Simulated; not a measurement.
# HfO2 monolayer (2H), mode at q = (0.333, 0.333, 0) of 106.0i cm⁻¹, pattern of space group no. 150: energy from the parent against largest atomic shift, fitted and tested on a withheld row

System: HfO2 monolayer (2H), mode at q = (0.333, 0.333, 0) of 106.0i cm⁻¹, pattern of space group no. 150, 3 Hf and 6 O in the cell. Cell as run: a = 5.341, b = 5.341, c = 28.700 Å, angles 90.0, 90.0, 60.0°, 9 atoms. From the study “HfO2 monolayer (2H): following an unstable mode”.

Method: DFT PBEsol, scalar-relativistic, plane waves, PAW. Settings shared by all rows: cutoff 420 eV. Each path keeps the symmetry of its pattern, so a lower phase may lie along a pattern not tried. In a sheet or slab the interpolated bending branch near Γ is rough, since the rotational sum rule isn't imposed. Spin-orbit coupling is left out, which can matter for the heavy elements here. The starting cell was built on a prototype and not taken from a measurement.

Computed values, one withheld:

| largest atomic shift (Å) | energy from the parent (meV/atom) |
| --- | --- |
| 0 | 0.00 |
| 0.04 | -1.29 |
| 0.08 | -4.72 |
| 0.14 | -11.13 |
| 0.22 | ? |
| 0.32 | 14.27 |

Fit the rows given and predict the energy from the parent at largest atomic shift = 0.22 Å.

**Law.** Measured from the parent, where it is zero, the energy is expanded in even powers of the amplitude, as for a mode whose two signs are alike. In symbols, E = c2 u² + c4 u⁴ + c6 u⁶, with energy from the parent in meV/atom.

**Fit.** Least squares on 4 rows gives c2 = -825.788, c4 = 14044.3 and c6 = -45107.8.

| largest atomic shift (Å) | computed | fit | computed − fit |
| --- | --- | --- | --- |
| 0.04 | -1.29 | -1.285 | -0.005 |
| 0.08 | -4.72 | -4.722 | 0.002 |
| 0.14 | -11.13 | -11.130 | 0.000 |
| 0.32 | 14.27 | 14.270 | 0.000 |

The quadratic term is negative, so the parent is unstable along this mode; the fit's minimum lies at u = 0.188 Å, 13.6 meV/atom down.

**Prediction.** At largest atomic shift = 0.22 Å the law predicts -12.183 meV/atom. The computed value is -13.08 meV/atom, 0.897 below the prediction (7.4 % of it). The row lies between fitted rows, so this is an interpolation.

So the prediction fails: the law follows the fitted rows but not this one.

Measured cost of this study's runs, whether or not they are used above (PBEsol, HfO2, cutoff 420 eV), all on 8 threads of Arm Neoverse V1, shared host:

| run | atoms | k-mesh | q-mesh | runs | wall time |
| --- | --- | --- | --- | --- | --- |
| SCF | 3 | 6×6×1 | – | 1 | 0.91 s |
| cell relaxation | 3 | 9×9×1 | – | 3 | 2.9 to 12 s each |
| cell relaxation | 3 | 12×12×1 | – | 5 | 4.8 s to 3.6 min each |
| DFPT phonons and Raman tensors | 3 | 12×12×1 | – | 1 | 2.6 min |
| DFPT phonons | 3 | 12×12×1 | 6×6×1 | 1 | 6.9 min |
| SCF | 3 | 12×12×1 | – | 20 | 1.7 to 24 s each |
| DFPT phonons and Raman tensors | 3 | 9×9×1 | – | 2 | 1.8 to 2 min each |
| cell relaxation | 3 | 8×8×1 | – | 1 | 10 s |
| DFPT phonons and Raman tensors | 3 | 8×8×1 | – | 1 | 3.1 min |
| SCF | 9 | 6×6×1 | – | 6 | 4.6 to 7.5 s each |

[Hosts, paths, dates, database ids (printed as entryN), source tags and the programs' standing remarks are cut or masked in the printed files.]
